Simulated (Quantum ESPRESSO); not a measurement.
# MgS (F-43m): zone-centre phonons, part 2 of 4

Which modes does MgS (F-43m) have at the zone centre?

Quantum ESPRESSO 7.5; DFT LDA, scalar-relativistic, plane waves, JTH PAW pseudopotentials.

So far. Step 2 (A first look): A gap of 3.2 eV opens on this mesh, so the crystal is taken as an insulator; the start stands at -2.0 GPa. Step 4 (Ground state): The cell stands at -0.035 GPa, close enough for phonons.

**5. Zone-centre response**

At q = 0 one unit cell holds all displacements; symmetry groups them into irreducible representations that are solved one by one. The response to a field gives ε∞ and the Born charges, which polar modes need.

ph.in

```
phonons
 &inputph
    prefix='x',
    outdir='./tmp',
    fildyn='g.dyn',
    tr2_ph=1.0d-18,
    epsil=.true.,
 /
0.000000000000 0.000000000000 0.000000000000
```

On the command line:

```sh
OMP_NUM_THREADS=1 mpirun -n 4 ph.x -nk 4 -in ph.in > ph.out
```

The log of the run:

```text
[banners, grids, parts of the stress and lines that vanish by symmetry left out]
[banner, memory and clock lines left out]
Program PHONON v.7.5

     ./tmp/x.save/

     file Mg.upf: wavefunction(s)  3P renormalized
     file S.upf: wavefunction(s)  3S 0S 3P 0P renormalized

     IMPORTANT: XC functional enforced from input :
     Exchange-correlation= PW
                           (   1   4   0   0   0   0   0)
     Any further DFT definition will be discarded
     Please, verify this is what you really want

     G-vector sticks info

     Check: negative core charge=   -0.000003

     negative rho (up, down):  5.409E-02 0.000E+00
     Reading collected, re-writing distributed wavefunctions in ./tmp/

     Number and degeneracy of irreps per q-point
       N         xq(1)         xq(2)         xq(3)   N irreps
       1   0.000000000   0.000000000   0.000000000       2
        3   3

     Calculation of q =    0.0000000   0.0000000   0.0000000

     phonons

     bravais-lattice index     =            2
     lattice parameter (alat)  =      10.5796  a.u.
     unit-cell volume          =     296.0353 (a.u.)^3
     number of atoms/cell      =            2
     number of atomic types    =            2
     kinetic-energy cut-off    =      60.0000  Ry
     charge density cut-off    =     480.0000  Ry
     convergence threshold     =      1.0E-18
     beta                      =       0.7000
     number of iterations used =            4
     Exchange-correlation= PW
                           (   1   4   0   0   0   0   0)

     celldm(1)=   10.57957  celldm(2)=    0.00000  celldm(3)=    0.00000
     celldm(4)=    0.00000  celldm(5)=    0.00000  celldm(6)=    0.00000

     crystal axes: (cart. coord. in units of alat)
               a(1) = ( -0.5000  0.0000  0.5000 )
               a(2) = (  0.0000  0.5000  0.5000 )
               a(3) = ( -0.5000  0.5000  0.0000 )

     reciprocal axes: (cart. coord. in units 2 pi/alat)
               b(1) = ( -1.0000 -1.0000  1.0000 )
               b(2) = (  1.0000  1.0000  1.0000 )
               b(3) = ( -1.0000  1.0000 -1.0000 )

     Atoms inside the unit cell:

     Cartesian axes

     site n.  atom      mass           positions (alat units)
        1  Mg     24.3050   tau(    1) = (    0.00000    0.00000    0.00000  )
        2  S      32.0600   tau(    2) = (   -0.75000    0.75000    0.75000  )

     Computing dynamical matrix for
                    q = (   0.0000000   0.0000000   0.0000000 )

     25 Sym.Ops. (with q -> -q+G )

     G cutoff = 1360.8717  (  52393 G-vectors)     FFT grid: ( 54, 54, 54)
     G cutoff =  680.4358  (  18643 G-vectors)  smooth grid: ( 40, 40, 40)
     number of k points=    29
                       cart. coord. in units 2pi/alat
        k(    1) = (   0.0000000   0.0000000   0.0000000), wk =   0.0039062
        k(    2) = (  -0.1250000   0.1250000  -0.1250000), wk =   0.0312500
        k(    3) = (  -0.2500000   0.2500000  -0.2500000), wk =   0.0312500
        [... further k-points left out ...]

     PseudoPot. # 1 for Mg read from file:
     ./pseudo/Mg.upf
     Pseudo is Projector augmented-wave + core cor, Zval = 10.0
     Shape of augmentation charge: SINC**2
     Using radial grid of  976 points,  4 beta functions with:
                l(1) =   0
                l(2) =   0
                l(3) =   1
                l(4) =   1
     Q(r) pseudized with 0 coefficients

     PseudoPot. # 2 for S  read from file:
     ./pseudo/S.upf
     Pseudo is Projector augmented-wave + core cor, Zval =  6.0
     Shape of augmentation charge: SINC**2
     Using radial grid of  999 points,  4 beta functions with:
                l(1) =   0
                l(2) =   0
                l(3) =   1
                l(4) =   1
     Q(r) pseudized with 0 coefficients

     Mode symmetry, T_d (-43m)  point group:

     Electric field:
     Dielectric constant
     Born effective charges as d Force / d E

     Atomic displacements:
     There are    2 irreducible representations

     Representation     1      3 modes -  To be done

     Representation     2      3 modes -  To be done

     Alpha used in Ewald sum =   2.8000

     negative rho (up, down):  5.409E-02 0.000E+00

     Electric Fields Calculation

      iter #   1   av.it.:   7.7
      thresh= 1.000E-02 alpha_mix =  0.700 |ddv_scf|^2 =  5.372E-08

      iter #   2   av.it.:  15.4
      thresh= 2.318E-05 alpha_mix =  0.700 |ddv_scf|^2 =  8.088E-09

      iter #   3   av.it.:  15.3
      thresh= 8.993E-06 alpha_mix =  0.700 |ddv_scf|^2 =  3.931E-11

      iter #   4   av.it.:  15.9
      thresh= 6.270E-07 alpha_mix =  0.700 |ddv_scf|^2 =  3.387E-13

      iter #   5   av.it.:  15.4
      thresh= 5.819E-08 alpha_mix =  0.700 |ddv_scf|^2 =  7.925E-16

      iter #   6   av.it.:  15.6
      thresh= 2.815E-09 alpha_mix =  0.700 |ddv_scf|^2 =  6.816E-18

      iter #   7   av.it.:  16.6
      thresh= 2.611E-10 alpha_mix =  0.700 |ddv_scf|^2 =  3.295E-20

     End of electric fields calculation

          Dielectric constant in cartesian axis

          (       4.197731022       0.000000000       0.000000000 )
          (       0.000000000       4.197731022       0.000000000 )
          (       0.000000000       0.000000000       4.197731022 )

          Effective charges (d Force / dE) in cartesian axis without acoustic sum rule applied (asr)

           atom    1  Mg    Mean Z*:        1.86575
      Ex  (        1.86575       -0.00000        0.00000 )
      Ey  (       -0.00000        1.86575        0.00000 )
      Ez  (        0.00000        0.00000        1.86575 )
           atom    2  S     Mean Z*:       -1.87270
      Ex  (       -1.87270        0.00000        0.00000 )
      Ey  (       -0.00000       -1.87270        0.00000 )
      Ez  (        0.00000        0.00000       -1.87270 )

          Effective charges Sum: Mean:       -0.00695
             -0.00695       -0.00000        0.00000
             -0.00000       -0.00695        0.00000
              0.00000        0.00000       -0.00695

          Effective charges (d Force / dE) in cartesian axis with asr applied:
           atom    1  Mg    Mean Z*:        1.86923
      E*x (        1.86923       -0.00000        0.00000 )
      E*y (       -0.00000        1.86923        0.00000 )
      E*z (        0.00000        0.00000        1.86923 )
           atom    2  S     Mean Z*:       -1.86923
      E*x (       -1.86923        0.00000       -0.00000 )
      E*y (        0.00000       -1.86923       -0.00000 )
      E*z (       -0.00000       -0.00000       -1.86923 )

     Representation #   1 modes #   1   2   3

     Self-consistent Calculation

      iter #   1   av.it.:   7.2
      thresh= 1.000E-02 alpha_mix =  0.700 |ddv_scf|^2 =  6.924E-08

      iter #   2   av.it.:  15.5
      thresh= 2.631E-05 alpha_mix =  0.700 |ddv_scf|^2 =  8.875E-09

      iter #   3   av.it.:  15.5
      thresh= 9.421E-06 alpha_mix =  0.700 |ddv_scf|^2 =  1.007E-10

      iter #   4   av.it.:  15.5
      thresh= 1.003E-06 alpha_mix =  0.700 |ddv_scf|^2 =  2.248E-13

      iter #   5   av.it.:  16.4
      thresh= 4.742E-08 alpha_mix =  0.700 |ddv_scf|^2 =  2.280E-15

      iter #   6   av.it.:  16.1
      thresh= 4.775E-09 alpha_mix =  0.700 |ddv_scf|^2 =  1.642E-17

      iter #   7   av.it.:  16.1
      thresh= 4.052E-10 alpha_mix =  0.700 |ddv_scf|^2 =  2.348E-19

     End of self-consistent calculation

     Convergence has been achieved

     Representation #   2 modes #   4   5   6

     Self-consistent Calculation

      iter #   1   av.it.:  10.3
      thresh= 1.000E-02 alpha_mix =  0.700 |ddv_scf|^2 =  4.274E-07

      iter #   2   av.it.:  16.0
      thresh= 6.538E-05 alpha_mix =  0.700 |ddv_scf|^2 =  1.098E-08

      iter #   3   av.it.:  16.4
      thresh= 1.048E-05 alpha_mix =  0.700 |ddv_scf|^2 =  1.209E-09

      iter #   4   av.it.:  15.8
      thresh= 3.477E-06 alpha_mix =  0.700 |ddv_scf|^2 =  2.126E-11

      iter #   5   av.it.:  16.2
      thresh= 4.611E-07 alpha_mix =  0.700 |ddv_scf|^2 =  1.895E-13

      iter #   6   av.it.:  15.9
      thresh= 4.353E-08 alpha_mix =  0.700 |ddv_scf|^2 =  8.724E-16

      iter #   7   av.it.:  16.0
      thresh= 2.954E-09 alpha_mix =  0.700 |ddv_scf|^2 =  3.973E-17

      iter #   8   av.it.:  16.6
      thresh= 6.303E-10 alpha_mix =  0.700 |ddv_scf|^2 =  1.816E-19

     End of self-consistent calculation

     Convergence has been achieved

     Number of q in the star =    1
     List of q in the star:
          1   0.000000000   0.000000000   0.000000000

          Dielectric constant in cartesian axis

          (       4.197731022       0.000000000       0.000000000 )
          (       0.000000000       4.197731022       0.000000000 )
          (       0.000000000       0.000000000       4.197731022 )

          Effective charges (d Force / dE) in cartesian axis without acoustic sum rule applied (asr)

           atom    1  Mg    Mean Z*:        1.86575
      Ex  (        1.86575       -0.00000        0.00000 )
      Ey  (       -0.00000        1.86575        0.00000 )
      Ez  (        0.00000        0.00000        1.86575 )
           atom    2  S     Mean Z*:       -1.87270
      Ex  (       -1.87270        0.00000        0.00000 )
      Ey  (       -0.00000       -1.87270        0.00000 )
      Ez  (        0.00000        0.00000       -1.87270 )

          Effective charges Sum: Mean:       -0.00695
             -0.00695       -0.00000        0.00000
             -0.00000       -0.00695        0.00000
              0.00000        0.00000       -0.00695

          Effective charges (d Force / dE) in cartesian axis with asr applied:
           atom    1  Mg    Mean Z*:        1.86923
      E*x (        1.86923       -0.00000        0.00000 )
      E*y (       -0.00000        1.86923        0.00000 )
      E*z (        0.00000        0.00000        1.86923 )
           atom    2  S     Mean Z*:       -1.86923
      E*x (       -1.86923        0.00000       -0.00000 )
      E*y (        0.00000       -1.86923       -0.00000 )
      E*z (       -0.00000       -0.00000       -1.86923 )

     Diagonalizing the dynamical matrix

     q = (    0.000000000   0.000000000   0.000000000 )

 **************************************************************************
     freq (    1) =       0.054260 [THz] =       1.809927 [cm-1]
     freq (    2) =       0.054260 [THz] =       1.809927 [cm-1]
     freq (    3) =       0.054260 [THz] =       1.809927 [cm-1]
     freq (    4) =      10.303486 [THz] =     343.687295 [cm-1]
     freq (    5) =      10.303486 [THz] =     343.687295 [cm-1]
     freq (    6) =      10.303486 [THz] =     343.687295 [cm-1]
 **************************************************************************

     Mode symmetry, T_d (-43m)  point group:

     freq (   1-   3) =          1.8  [cm-1]   --> T_2  G_15 P_4   I+R
     freq (   4-   6) =        343.7  [cm-1]   --> T_2  G_15 P_4   I+R
```

It took 1.8 min on 4 MPI ranks of Intel Xeon Platinum 8488C (Sapphire Rapids), shared host; 7.3 min of CPU time.

Read from the output:

| Quantity | Value |
| --- | --- |
| miss of the charge sum rule | 0.006950 e |
| largest acoustic frequency at the zone centre before the sum rule | 1.81 cm⁻¹ |
| highest optical zone-centre mode (no LO-TO term) | 343.7 cm⁻¹ |
| lowest optical zone-centre mode | 343.7 cm⁻¹ |
| mean high-frequency dielectric constant | 4.198 |
| largest Born charge in size (third of the trace) | 1.873 e |

Born charge (rows field, columns displacement), before the sum rule (e), principal values of the symmetric part by kind of site:

| atom | atoms with these values | low | middle | high | mean |
| --- | --- | --- | --- | --- | --- |
| Mg1 | 1 | 1.87 | 1.87 | 1.87 | 1.87 |
| S2 | 1 | -1.87 | -1.87 | -1.87 | -1.87 |

In full for S2:

```
-1.87  0.00  0.00
 0.00 -1.87  0.00
 0.00  0.00 -1.87
```

High-frequency dielectric tensor:

```
4.20 0.00 0.00
0.00 4.20 0.00
0.00 0.00 4.20
```

The acoustic modes at Γ come out as far as 1.8 cm⁻¹ from zero, where they should vanish, a small numerical error; the Born charges miss their sum rule by 0.0070 e, which is good.

**6. Modes with the sum rule**

A rigid shift of the crystal must cost nothing, but grids and finite bases break this; the acoustic sum rule is imposed before the matrix is diagonalised again. With Born charges the intensities follow, and the static dielectric tensor.

dynmat.in

```
 &input
    fildyn='g.dyn',
    asr='simple',
    fileig='dynmat.eig',
    lperm=.true.,
 /
```

On the command line:

```sh
dynmat.x -in dynmat.in > dynmat.out
```

The log of the run:

```text
[banner, memory and clock lines left out]
Program DYNMAT v.7.5

     Reading Dynamical Matrix from file g.dyn
     ...Force constants read
     ...epsilon and Z* read
     A direction for q was not specified:TO-LO splitting will be absent

     Polarizability (A^3 units)
     multiply by 0.484048 for Clausius-Mossotti correction
        11.162950    0.000000    0.000000
         0.000000   11.162950    0.000000
         0.000000    0.000000   11.162950

     IR activities are in (D/A)^2/amu units

# mode   [cm-1]    [THz]      IR
    1     -0.00   -0.0000    0.0000
    2     -0.00   -0.0000    0.0000
    3     -0.00   -0.0000    0.0000
    4    343.68   10.3034    5.8310
    5    343.68   10.3034    5.8310
    6    343.68   10.3034    5.8310

Electronic dielectric permittivity tensor (relative, adimensional)
         4.197731    0.000000    0.000000
         0.000000    4.197731    0.000000
         0.000000    0.000000    4.197731

 ... with zone-center polar mode contributions
         6.597847    0.000000    0.000000
         0.000000    6.597847    0.000000
         0.000000    0.000000    6.597847
```

Wall time 0.75 s (1 thread).

Numbers from this step:

| Quantity | Value |
| --- | --- |
| mean static dielectric constant | 6.598 |

Unit eigenvectors of the mass-weighted matrix after the sum rule; no LO-TO term. Modes at Γ, with each element's share of the kinetic energy:

| mode | frequency (cm⁻¹) | symmetry | Mg % | S % |
| --- | --- | --- | --- | --- |
| 1 | 0.0 | acoustic | 43 | 57 |
| 2 | 0.0 | acoustic | 43 | 57 |
| 3 | 0.0 | acoustic | 43 | 57 |
| 4 | 343.7 | T2 | 57 | 43 |
| 5 | 343.7 | T2 | 57 | 43 |
| 6 | 343.7 | T2 | 57 | 43 |

Displacements in mode 4 (343.7 cm⁻¹), the largest set to 1:
```
Mg1  0.00  1.00  0.00
S2   0.00 -0.76  0.00
```

Degenerate modes summed, no LO-TO term. Lines of the infrared spectrum (strongest = 100):

| position (cm⁻¹) | lines merged | label | IR intensity, relative |
| --- | --- | --- | --- |
| 344 | 3 | T2 | 100 |

Static dielectric tensor (ions relaxed, fixed cell):

```
6.60 0.00 0.00
0.00 6.60 0.00
0.00 0.00 6.60
```

The rule moves no optical mode by more than 0.1 cm⁻¹.

**7. The LO-TO splitting (1 0 0)**

A longitudinal polar mode sets up a macroscopic field that stiffens it; the term hangs on the direction from which q goes to zero.

dynmat.in

```
 &input
    fildyn='g.dyn',
    asr='simple',
    fileig='dynmat.eig',
    q(1)=1.0,
    q(2)=0.0,
    q(3)=0.0,
 /
```

On the command line:

```sh
dynmat.x -in dynmat.in > dynmat.out
```

The log of the run:

```text
[banner, memory and clock lines left out]
Program DYNMAT v.7.5

     Reading Dynamical Matrix from file g.dyn
     ...Force constants read
     ...epsilon and Z* read

     Polarizability (A^3 units)
     multiply by 0.484048 for Clausius-Mossotti correction
        11.162950    0.000000    0.000000
         0.000000   11.162950    0.000000
         0.000000    0.000000   11.162950

     IR activities are in (D/A)^2/amu units

# mode   [cm-1]    [THz]      IR
    1     -0.00   -0.0000    0.0000
    2     -0.00   -0.0000    0.0000
    3      0.00    0.0000    0.0000
    4    343.68   10.3034    5.8310
    5    343.68   10.3034    5.8310
    6    430.88   12.9173    5.8310
```

Wall time 0.77 s (1 thread).

Numbers from this step:

| Property | Result |
| --- | --- |
| highest mode moved by the LO-TO term | 430.9 cm⁻¹ |

Zone-centre frequencies as printed; negative means imaginary. Modes:

| mode | frequency (cm⁻¹) |
| --- | --- |
| 1 | 0 |
| 2 | 0 |
| 3 | 0 |
| 4 | 343.7 |
| 5 | 343.7 |
| 6 | 430.9 |

The field moves one mode, from 344 to 431 cm⁻¹; the others stay.

**8. Self-consistent run for the response, volume × 0.94**

Bonds stiffen under compression, so frequencies follow the volume; the atoms are not relaxed anew.

scf.in

```
 &control
    calculation='scf',
    prefix='x',
    outdir='./tmp',
    pseudo_dir='./pseudo',
    tprnfor=.true.,
    tstress=.true.,
 /
 &system
    ibrav=2,
    celldm(1)=10.36359549,
    nat=2,
    ntyp=2,
    ecutwfc=60.0,
    ecutrho=480.0,
    occupations='fixed',
    nbnd=10,
 /
 &electrons
    conv_thr=1.0d-12,
    mixing_beta=0.7,
    electron_maxstep=100,
 /
ATOMIC_SPECIES
 Mg     24.3050  Mg.upf
 S      32.0600  S.upf
ATOMIC_POSITIONS crystal
 Mg     0.000000000   0.000000000   0.000000000
 S      0.750000000   0.750000000   0.750000000
K_POINTS automatic
 8 8 8 0 0 0
```

On the command line:

```sh
OMP_NUM_THREADS=1 mpirun -n 4 pw.x -nk 4 -in scf.in > scf.out
```

The log of the run:

```text
[banners, grids, parts of the stress and lines that vanish by symmetry left out]
[banner, memory and clock lines left out]
Program PWSCF v.7.5

[...]
kinetic-energy cutoff     =      60.0000  Ry
     charge density cutoff     =     480.0000  Ry
     scf convergence threshold =      1.0E-12
[...]
Exchange-correlation= SLA PW NOGX NOGC
                           (   1   4   0   0   0   0   0)
[...]
24 Sym. Ops. (no inversion) found
[...]
number of k points=    29
[...]
End of self-consistent calculation
[...]
highest occupied, lowest unoccupied level (ev):     4.2011    7.7633
!    total energy              =    -203.76127676 Ry
[...]
convergence has been achieved in  11 iterations
[...]
atom    1 type  1   force =     0.00000000    0.00000000    0.00000000
     atom    2 type  2   force =     0.00000000    0.00000000   -0.00000000
     Total force =     0.000000     Total SCF correction =     0.000000
[...]
total   stress  (Ry/bohr**3)                   (kbar)     P=       42.79
[...]
XML data file, charge density, pseudopotentials, collected wavefunctions
```

Run time: 7.6 s. Hardware: 4 MPI ranks; 29 s of CPU time.

This step gave:

```
volume per atom   : 20.62 Å³
pressure          : 4.279 GPa
gap on the k-mesh : 3.562 eV
```

(Part 2 of 4 ends here.)

[Host names and launcher messages were left out of these logs when they were recorded.]

[Logs are printed without paths, hosts, clocks, repeated set-up lines and the standing remarks that a program may print on its own settings, such as how far it seeks lower states.]

[Hosts, paths, dates, database ids (printed as entryN), source tags and the programs' standing remarks are cut or masked in the printed files.]
